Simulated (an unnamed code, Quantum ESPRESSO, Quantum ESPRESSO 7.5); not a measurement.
**1T-GeBr2, 1 layer in a field-effect set-up**

Aim: where the induced charge goes and how the bands change when 1T-GeBr2, 1 layer is doped by a gate.

Method: plane-wave DFT, PBE, GBRV ultrasoft pseudopotentials (geometry by the unnamed code with PAW datasets; geometry under PBE), in Quantum ESPRESSO 7.5.

## Step 1: The starting structure

The cell holds 3 atoms: 2 Br and 1 Ge. Cell: a = 3.289 Å, b = 3.289 Å, c = 24.803 Å, α = 90.0°, β = 90.0°, γ = 120.0°. It derives from GeBr2. Vacuum lies along c.

Structure file:

```cif
data_structure
_symmetry_space_group_name_H-M 'P 1'
_symmetry_Int_Tables_number 1
_cell_length_a 3.2887
_cell_length_b 3.2887
_cell_length_c 24.8031
_cell_angle_alpha 90.000
_cell_angle_beta 90.000
_cell_angle_gamma 120.000
_cell_volume 232.32
loop_
_atom_site_label
_atom_site_type_symbol
_atom_site_fract_x
_atom_site_fract_y
_atom_site_fract_z
_atom_site_occupancy
Br1 Br 0.66667 0.33333 0.44349 1
Ge2 Ge 0.00000 0.00000 0.50000 1
Br3 Br 0.33333 0.66667 0.55651 1
```

This sheet is a model structure: its symmetry is held, and its stability is not tested here.

## Step 2: Relaxation with the unnamed code

A relaxation in the unnamed code fixes the structure of this slab for the runs on it.

Input file input.yaml:

```yaml
crystal:
  lattice:
    - [3.28874, 0.0, 0.0]
    - [-1.64437, 2.8481323864, 0.0]
    - [0.0, 0.0, 24.8030909635]
  atoms:
    - { symbol: Br, position: [0.6666666667, 0.3333333333, 0.4434931121] }
    - { symbol: Ge, position: [0.0, 0.0, 0.5] }
    - { symbol: Br, position: [0.3333333333, 0.6666666667, 0.5565068879] }
kpoints:
  mp_grid: { grid: [12, 12, 1] }
hamiltonian:
  xc: pbe
scf:
  occupations: { method: fermi_dirac, width: 0.05 }
  convergence: { dr2_threshold: 1.0e-08 }
efield:
  axis: 3
  dipole_correction: true
  ramp_position: 0.97
  ramp_width: 0.04
relax:
  f_tol: 0.01
  cell: { fix: [c, alpha, beta] }
output:
  write_potential: true
  write_density: true
  volumetric_format: npy
```

Launch:

```
$ dft run input.yaml --threads 4 --pin off --max-ram 8192MiB --backend cpu --events-out ev --progress --plain --runs-dir out
```

Numbers of over 12 decimals in the logs are rounded to 6 here.

Log:

```text
Warning: relax.cell: scf.convergence.dr2_threshold = 1e-8 eV is looser than the 3e-10 eV advised for a relaxation that steers and ends on the stress (1e-10 eV for each atom of the cell: 3). What an SCF threshold leaves in a stress goes as its square root, and in the free energy as the threshold itself, and one threshold admits the most on a small cell: [figures from the program's tests cut] Set scf.convergence.dr2_threshold to 3e-10 eV or tighter. The threshold is an SCF's pass mark: one that does not reach it within its budget of iterations ends unconverged, or closes short of it on a stop that the run arms, and scf.convergence.dr2_threshold's page says what that costs each kind of run
Engine: dft, x86_64-unknown-linux-gnu
Pseudopotentials: kind: paw
Pseudopotential: Br, paw, valence charge 7, recommended cutoff 420 eV (normal), Br.paw
Pseudopotential: Ge, paw, valence charge 14, recommended cutoff 420 eV (normal), Ge.paw
Functional definition: PBE
  parameter kappa = 0.804
  parameter beta = 0.066725
  exchange = pbe_x(kappa = kappa, mu = beta*pi^2/3)
  correlation = pbe_c(beta = beta)
Crystal: 3 atoms, lattice volume = 232.325 Å³
Basis set: ecut = 420 eV, 4643 PW (Γ), exchange–correlation on 48×48×360 points (8 copies of the dense FFT grid, shifted against one another)
Bands: 18, of which v1, the nominal top of the filled ones, is band 14 counted from 1 (13 counted from 0)
Symmetry: 6 space group operations
k-points: 19 of 144 (time reversal used)
Non-local potential: Br, projectors of the file, l = 0: 2, l = 1: 2, l = 2: 2
Non-local potential: Ge, projectors of the file, l = 0: 2, l = 1: 2, l = 2: 3, l = 3: 1
PAW form: soft (Blöchl's): semilocal exchange-correlation on the pseudo side does not see the compensation charge
PAW one-centre angular grid: Br, 110 points (default); XC on 64 Gauss nodes
PAW one-centre angular grid: Ge, 590 points (default); XC on 64 Gauss nodes
Initial density: superposition of atomic densities (neutral atoms: chi_scale 0, normalization atom), corrected by the library's trained network
Initial wavefunctions: pseudopotential atomic-orbital guess
Functional: x = pbe(κ = 0.804, μ = 0.219515), c = pbe(β = 0.066725)
SCF iter   1: F=—  HF=-9858.416729 eV  |F-HF|=—  |Δ(HF+E_count)|=         —  Δρ=1.99e-3  dr2=1.47e-2  ethr=1.77e-3  p=0.000 e·Å  D=6.30e-6 V/Å  ΔV_dip=-0.00 eV  dr2_dipole=3.84e-9  V_vac-E_F(+/−)=2.20/2.20 eV  ⟨swp⟩=11.7  Hψ=2662  notcnv=0
efield: sawtooth ramp at fractional position 0.9700 (set: `efield.ramp_position`, or a place that a band, a saddle search or an elastic batch's reference lends), width 0.0400; the density the first Hamiltonian is built on has a dipole p = 0.000 e·Å; the dipole correction subtracts the counter field D = 6.30e-6 V/Å, which shifts the + side's vacuum level by -0.00 eV against the − side's; the planar-averaged density in the ramp window peaks in size at 1.0e-5 e/Å³
preconditioner: auto → none  [insulator: Δε(μ)=1.073 eV  Ē_g=11.871 eV  σ=0.050 eV  W_gap=1.00  n_scr=14 (ndim 8)  ℏωp=10.2 eV  f_vac=0.733  D(μ)=0.00/eV (n_scr^D=0)  ε∞_Penn≈1.7]
SCF iter   2: F=—  HF=-9858.418058 eV  |F-HF|=—  |Δ(HF+E_count)|=   1.33e-3  Δρ=1.17e-3  dr2=4.60e-3  ethr=5.26e-5  p=0.000 e·Å  D=4.50e-5 V/Å  ΔV_dip=-0.00 eV  dr2_dipole=1.09e-7  V_vac-E_F(+/−)=2.46/2.46 eV  ⟨swp⟩=2.9  Hψ=901  notcnv=0
SCF iter   3: F=—  HF=-9858.418375 eV  |F-HF|=—  |Δ(HF+E_count)|=   3.17e-4  Δρ=6.03e-4  dr2=1.47e-3  ethr=1.64e-5  p=-0.000 e·Å  D=-1.26e-4 V/Å  ΔV_dip=0.00 eV  dr2_dipole=1.22e-6  V_vac-E_F(+/−)=2.39/2.39 eV  ⟨swp⟩=2.5  Hψ=550  notcnv=0
SCF iter   4: F=—  HF=-9858.418837 eV  |F-HF|=—  |Δ(HF+E_count)|=   4.62e-4  Δρ=2.33e-4  dr2=1.94e-4  ethr=5.26e-6  p=0.001 e·Å  D=4.58e-4 V/Å  ΔV_dip=-0.01 eV  dr2_dipole=1.39e-5  V_vac-E_F(+/−)=2.45/2.46 eV  ⟨swp⟩=3.4  Hψ=747  notcnv=0
SCF iter   5: F=—  HF=-9858.419150 eV  |F-HF|=—  |Δ(HF+E_count)|=   3.13e-4  Δρ=1.88e-4  dr2=9.30e-4  ethr=6.94e-7  p=-0.002 e·Å  D=-1.67e-3 V/Å  ΔV_dip=0.04 eV  dr2_dipole=1.92e-4  V_vac-E_F(+/−)=2.50/2.46 eV  ⟨swp⟩=3.6  Hψ=815  notcnv=0  recentre
SCF iter   6: F=—  HF=-9858.419057 eV  |F-HF|=—  |Δ(HF+E_count)|=   9.30e-5  Δρ=6.40e-5  dr2=2.00e-5  ethr=6.94e-7  p=0.000 e·Å  D=1.88e-4 V/Å  ΔV_dip=-0.00 eV  dr2_dipole=2.15e-6  V_vac-E_F(+/−)=2.48/2.48 eV  ⟨swp⟩=2.1  Hψ=442  notcnv=0
SCF iter   7: F=—  HF=-9858.419072 eV  |F-HF|=—  |Δ(HF+E_count)|=   1.44e-5  Δρ=1.78e-5  dr2=2.44e-6  ethr=7.15e-8  p=0.000 e·Å  D=1.74e-5 V/Å  ΔV_dip=-0.00 eV  dr2_dipole=1.95e-8  V_vac-E_F(+/−)=2.49/2.49 eV  ⟨swp⟩=2.2  Hψ=611  notcnv=0
SCF iter   8: F=—  HF=-9858.419032 eV  |F-HF|=—  |Δ(HF+E_count)|=   3.99e-5  Δρ=4.16e-6  dr2=5.82e-8  ethr=8.72e-9  p=0.000 e·Å  D=6.80e-6 V/Å  ΔV_dip=-0.00 eV  dr2_dipole=4.48e-10  V_vac-E_F(+/−)=2.49/2.49 eV  ⟨swp⟩=2.3  Hψ=505  notcnv=0
SCF iter   9: F=-9858.419032 eV  HF=-9858.419032 eV  |F-HF|=8.06e-10  |Δ(HF+E_count)|=   1.34e-8  Δρ=9.67e-7  dr2=1.51e-9  ethr=3.57e-11  p=0.000 e·Å  D=3.38e-6 V/Å  ΔV_dip=-0.00 eV  dr2_dipole=3.02e-11  V_vac-E_F(+/−)=2.49/2.49 eV  ⟨swp⟩=11.3  Hψ=2736  notcnv=0
SCF 1 converged in 9 iterations: F = -9858.419032 eV  dr2 = 1.51e-9
  greatest PAW one-centre occupation: 0.999 electrons in one spin orbital (limit 2), on the Ge atom at site 1 (counted from 0), in its partial waves of l = 2
relax step   1: F+E_penalty+E_count = -9858.41903199 eV  Δ(F+E_penalty+E_count) = +0.000e0 eV  max|allowed force component| = 5.946e0 eV/Å  Δτ_max = 0.0000 Å  P = +13.533 GPa  Ω = 232.325 Å³  fix = [c, alpha, beta]  reactions: c +11.495 GPa  (9 SCF iters, accepted)
Crystal: 3 atoms, lattice volume = 244.226 Å³
Basis set: ecut = 420 eV, 4787 PW (Γ), exchange–correlation on 48×48×360 points (8 copies of the dense FFT grid, shifted against one another)
Initial density: handed on by an earlier stage of this run
Initial wavefunctions: those handed on with the density
iter 1 solved again at ethr=6.42e-4 eV; its pass at ethr=3.10e-3 eV (dr2=1.80e-1 eV) is discarded
SCF iter   1: F=—  HF=-9861.010930 eV  |F-HF|=—  |Δ(HF+E_count)|=         —  Δρ=4.90e-3  dr2=1.78e-1  ethr=6.42e-4  p=0.000 e·Å  D=3.11e-6 V/Å  ΔV_dip=-0.00 eV  dr2_dipole=8.81e-11  V_vac-E_F(+/−)=2.91/2.91 eV  ⟨swp⟩=1.9  Hψ=2409  notcnv=0
[...]
relax step   8: F+E_penalty+E_count = -9863.07924714 eV  Δ(F+E_penalty+E_count) = -2.903e-2 eV  max|allowed force component| = 1.826e-2 eV/Å  Δτ_max = 0.0315 Å  P = +0.137 GPa  Ω = 342.865 Å³  energy of the carried Pulay correction = -3.532e-4 eV  fix = [c, alpha, beta]  reactions: c -0.026 GPa  (9 SCF iters, accepted)
relax step   9: F+E_penalty+E_count = -9863.08700307 eV  Δ(F+E_penalty+E_count) = -7.756e-3 eV  max|allowed force component| = 6.425e-2 eV/Å  Δτ_max = 0.0574 Å  P = +0.061 GPa  Ω = 356.706 Å³  energy of the carried Pulay correction = -9.131e-4 eV  fix = [c, alpha, beta]  reactions: c +0.096 GPa  (8 SCF iters, accepted)
relax step  10: F+E_penalty+E_count = -9863.08797413 eV  Δ(F+E_penalty+E_count) = -9.711e-4 eV  max|allowed force component| = 4.281e-3 eV/Å  Δτ_max = 0.0166 Å  P = -0.008 GPa  Ω = 356.236 Å³  energy of the carried Pulay correction = -8.905e-4 eV  fix = [c, alpha, beta]  reactions: c -0.001 GPa  (8 SCF iters, accepted)
Basis set: ecut = 420 eV, 6935 PW (Γ), exchange–correlation on 60×60×360 points (8 copies of the dense FFT grid, shifted against one another)
iter 1 solved again at ethr=1.01e-6 eV; its pass at ethr=3.10e-3 eV (dr2=2.82e-4 eV) is discarded
SCF iter   1: F=—  HF=-9863.063132 eV  |F-HF|=—  |Δ(HF+E_count)|=         —  Δρ=5.19e-4  dr2=2.90e-5  ethr=1.01e-6  p=0.000 e·Å  D=5.87e-6 V/Å  ΔV_dip=-0.00 eV  dr2_dipole=8.21e-11  V_vac-E_F(+/−)=5.36/5.36 eV  ⟨swp⟩=3.1  Hψ=3223  notcnv=0
efield: sawtooth ramp at fractional position 0.9700 (set: `efield.ramp_position`, or a place that a band, a saddle search or an elastic batch's reference lends), width 0.0400; the density the first Hamiltonian is built on has a dipole p = 0.000 e·Å; the dipole correction subtracts the counter field D = 5.87e-6 V/Å, which shifts the + side's vacuum level by -0.00 eV against the − side's; the planar-averaged density in the ramp window peaks in size at 6.6e-6 e/Å³
preconditioner: auto → Resta (q_TF=auto, 1.786 Å⁻¹)  ε∞=1.7  [insulator: Δε(μ)=2.349 eV  Ē_g=9.705 eV  σ=0.050 eV  W_gap=1.00  n_scr=20 (ndim 8)  ℏωp=8.3 eV  f_vac=0.723  D(μ)=0.00/eV (n_scr^D=0)  ε∞_Penn≈1.7  vacuum switching on, ρ_ref=6.8e-3 e/Å³]
SCF iter   2: F=—  HF=-9863.080467 eV  |F-HF|=—  |Δ(HF+E_count)|=   1.73e-2  Δρ=2.60e-4  dr2=9.72e-6  ethr=1.03e-7  p=0.000 e·Å  D=3.18e-6 V/Å  ΔV_dip=-0.00 eV  dr2_dipole=1.63e-10  V_vac-E_F(+/−)=5.36/5.36 eV  ⟨swp⟩=2.4  Hψ=607  notcnv=0
SCF iter   3: F=—  HF=-9863.086505 eV  |F-HF|=—  |Δ(HF+E_count)|=   6.04e-3  Δρ=1.15e-4  dr2=1.49e-6  ethr=3.47e-8  p=0.000 e·Å  D=7.34e-6 V/Å  ΔV_dip=-0.00 eV  dr2_dipole=4.24e-10  V_vac-E_F(+/−)=5.36/5.36 eV  ⟨swp⟩=2.1  Hψ=539  notcnv=0
SCF iter   4: F=—  HF=-9863.088164 eV  |F-HF|=—  |Δ(HF+E_count)|=   1.66e-3  Δρ=4.08e-5  dr2=1.98e-7  ethr=5.34e-9  p=-0.000 e·Å  D=-2.83e-6 V/Å  ΔV_dip=0.00 eV  dr2_dipole=3.80e-9  V_vac-E_F(+/−)=5.36/5.36 eV  ⟨swp⟩=2.5  Hψ=607  notcnv=0
SCF iter   5: F=—  HF=-9863.088488 eV  |F-HF|=—  |Δ(HF+E_count)|=   3.24e-4  Δρ=9.47e-6  dr2=2.16e-7  ethr=7.05e-10  p=0.000 e·Å  D=2.93e-5 V/Å  ΔV_dip=-0.00 eV  dr2_dipole=3.94e-8  V_vac-E_F(+/−)=5.36/5.36 eV  ⟨swp⟩=2.3  Hψ=642  notcnv=0
SCF iter   6: F=—  HF=-9863.088519 eV  |F-HF|=—  |Δ(HF+E_count)|=   3.12e-5  Δρ=1.73e-6  dr2=1.76e-8  ethr=7.05e-10  p=0.000 e·Å  D=1.56e-7 V/Å  ΔV_dip=-0.00 eV  dr2_dipole=1.35e-9  V_vac-E_F(+/−)=5.36/5.36 eV  ⟨swp⟩=2.0  Hψ=436  notcnv=0
SCF iter   7: F=-9863.088521 eV  HF=-9863.088521 eV  |F-HF|=1.33e-7  |Δ(HF+E_count)|=   1.83e-6  Δρ=5.42e-7  dr2=3.32e-9  ethr=3.57e-11  p=0.000 e·Å  D=4.37e-6 V/Å  ΔV_dip=-0.00 eV  dr2_dipole=1.50e-11  V_vac-E_F(+/−)=5.36/5.36 eV  ⟨swp⟩=13.1  Hψ=2491  notcnv=0
SCF 11 converged in 7 iterations: F = -9863.088521 eV  dr2 = 3.32e-9
relax step  11: F+E_penalty+E_count = -9863.08852128 eV  Δ(F+E_penalty+E_count) = -5.472e-4 eV  max|allowed force component| = 4.299e-3 eV/Å  Δτ_max = 0.0000 Å  P = -0.012 GPa  Ω = 356.236 Å³  fix = [c, alpha, beta]  reactions: c -0.006 GPa  stress off target by 1.55e-2 GPa on what of the cell is left free  SCF on the basis re-selected at this cell (its energy is not comparable with the rows above)  (7 SCF iters)
basis re-selected at this cell: Δ(F+E_penalty+E_count) = -5.472e-4 eV, ΔP = -0.004 GPa vs the last step (what re-selecting the basis moved, of the pressure what is left beyond the Pulay correction that the steps carried, after the strain that the cell walked since its last selection, with what the two solves' SCF thresholds leave and, on support functions, any second-order correction that the steps lacked; it is no measure of the basis error at this ecutwfc). The dense FFT grid was sized anew with the basis: this SCF ran on 30×30×180 points, the steps before it on 27×27×180, so part of this shift can come from that change (see relax.cell in the input reference). [rest of the remark cut]
WARN: The input density's exchange-correlation potential varies sharply where the density is thin. Do not read a vacuum level from v_tot or v_xc, or from such a field of the output density. On a cell that repeats whose density bears no net charge and no dipole along the vacuum's axis use v_es (v_loc + v_h of the components); under efield.dipole_correction with no amplitude use v_es + v_field, which holds any external [...]
SCF converged after 7 iterations
Free energy (F): -9863.088521 eV
Harris-Foulkes:  -9863.088521 eV  (|F-HF|=1.33e-7)
Internal energy: -9863.088521 eV  (E = F + TS)
E sigma→0 (E₀):  -9863.088521 eV
Fermi energy:    -2.883486 eV
Dipole field:    D = 0.000008 V/Å  (p = 0.000016 e·Å, saw-weighted, corrected)
Work function:   Φ+ = 5.3578 eV   Φ− = 5.3580 eV
Levels:          The Fermi level and band energies are counted from a zero that moves with the ramp; work functions are not
--- Per-component energies (eV) ---
  E_band       = -445.708901
  E_kinetic    = 372.587643
  E_local      = -16966.707068  (includes V_loc(G=0)·N_el)
  E_nonlocal   = 551.948114
  E_hartree    = 8093.347809
  E_xc         = -602.321026
  E_vxc        = -268.416827  (∫ρ·V_xc dr)
  E_paw        = -6505.505164  (= ΣΔE_a)
  E_vpaw       = -321.822720  (= ΣTr[D̂ρ^β])
  E_aug_tail   = 0.000247  (compensation charges beyond the density's cutoff)
  E_efield     = 0.000000  (sawtooth field / dipole correction)
  E_vefield    = -0.000057  (∫n·V_field dr)
  E_ewald      = 5193.560924
  E_smearing   = -0.000000  (= −TS)
  E_closure    = -0.000000  (closes the sum)
  Σ components = -9863.088521   (vs F -9863.088521, Δ=0.00e0)
--- Forces (eV/Å), atoms counted from 1 ---
  atom   1  Br     0.00000000    -0.00000000     0.00429889
  atom   2  Ge     0.00000000    -0.00000000    -0.00005870
  atom   3  Br    -0.00000000     0.00000000    -0.00423957
  max |Σ_I F_I| component: 6.09e-7 eV/Å
--- Stress (GPa, compression-positive) ---
       -0.015537       0.000000      -0.000000
        0.000000      -0.015537       0.000000
       -0.000000       0.000000      -0.006186
  P = ⅓ Tr σ = -0.0124 GPa (-0.124 kbar)
--- Band table (eV; the first three rows and the last of 19) ---
  k-point 0: bands = [... 10 lower, -5.4666, -5.3296, -5.3296, -4.6542, -1.7945, -0.5891, -0.5891, 1.9302]
  k-point 1: bands = [... 10 lower, -5.6119, -5.4868, -5.2644, -4.4115, -1.5492, -0.6459, -0.5123, 2.0656]
  k-point 2: bands = [... 10 lower, -5.8666, -5.5723, -5.2409, -4.1868, -1.1878, -0.4936, -0.3213, 2.2884]
  k-point 18: bands = [... 10 lower, -7.0218, -5.5854, -5.5854, -4.1891, 0.0634, 0.0634, 0.5813, 4.1160]
--- Relaxed structure (9 steps of the walk, 9 accepted, 2 SCFs on fresh bases) ---
  F+E_penalty+E_count = -9863.08852128 eV   max|allowed force component| = 4.299e-3 eV/Å   (the final SCF, on the basis selected at the relaxed cell)
  cell:  # Å, volume = 356.2361 Å³
    - [4.072403, 0, 0]
    - [-2.036201, 3.526804, 0]
    - [0, 0, 24.8030909635]
  atoms:
    - { symbol: Br, position: [0.666667, 0.333333, 0.435274] }
    - { symbol: Ge, position: [0, 0, 0.500000] }
    - { symbol: Br, position: [0.333333, 0.666667, 0.564726] }
```

The job ended after 15 s (4 threads of Intel Xeon 6975P-C (Granite Rapids), shared host; peak memory 0.71 GiB).

Step by step:

```tsv
step	energy less that of the first step (eV)	largest force component (eV/Å)	pressure (GPa)	volume (Å³)
1	0.0000	5.9464	13.53	232.32
2	-2.5551	2.9795	7.62	244.23
3	-3.9047	1.0024	3.30	267.96
4	-4.3630	0.3400	1.46	293.14
5	-4.5380	0.0721	0.35	319.08
6	-4.5530	0.0056	-0.03	330.08
7*	-4.6312	0.0061	0.35	330.08
8	-4.6602	0.0183	0.14	342.86
9	-4.6680	0.0642	0.06	356.71
10	-4.6689	0.0043	-0.01	356.24
11*	-4.6695	0.0043	-0.01	356.24
```

Relaxation steps marked * repeat the geometry before them on a plane-wave basis chosen anew for their cell, so energy and pressure can jump there.

Forces are held to the 6 operations that the run works with; a distortion that breaks them can't arise in this run.

```tsv
cell as run	before	after	change
a (Å)	3.289	4.072	+23.8 %
b (Å)	3.289	4.072	+23.8 %
```

The atoms that moved most (Å, along periodic axes as changes of fractional coordinates times the final cell, across vacuum about the mean position):

```tsv
atom	dx	dy	dz	length
Br1	0.000	0.000	-0.204	0.204
Br3	0.000	0.000	0.204	0.204
```

The relaxed structure:

```xyz
3
Lattice="4.0724 0.0000 0.0000 -2.0362 3.5268 0.0000 0.0000 0.0000 24.8031" Properties=species:S:1:pos:R:3
Br    2.0362    1.1756   10.7961
Ge    0.0000    0.0000   12.4016
Br    0.0000    2.3512   14.0069
```

Numbers from this step:

```
free energy                                                      : -9863.0885 eV
Fermi energy                                                     : -2.883 eV
gap by band count                                                : 2.349 eV
symmetry operations                                              : 6
dipole along the normal                                          : 1.63e-5 e·Å
vacuum level at the upper face over a Fermi level inside the gap : 5.358 eV
vacuum level at the lower face over a Fermi level inside the gap : 5.358 eV
```

(Continued in part 2 of 7.)

[Logs are printed without paths, hosts, clocks, repeated set-up lines and the standing remarks that a program may print on its own settings, such as how far it seeks lower states.]

[Hosts, paths, dates, database ids (printed as entryN), source tags and the programs' standing remarks are cut or masked in the printed files.]

[Maps of the electrostatic potential energy from the unnamed code leave out the sawtooth potential of an applied field or a dipole correction, so their vacuum need not be flat; planar profiles and work functions include it.]
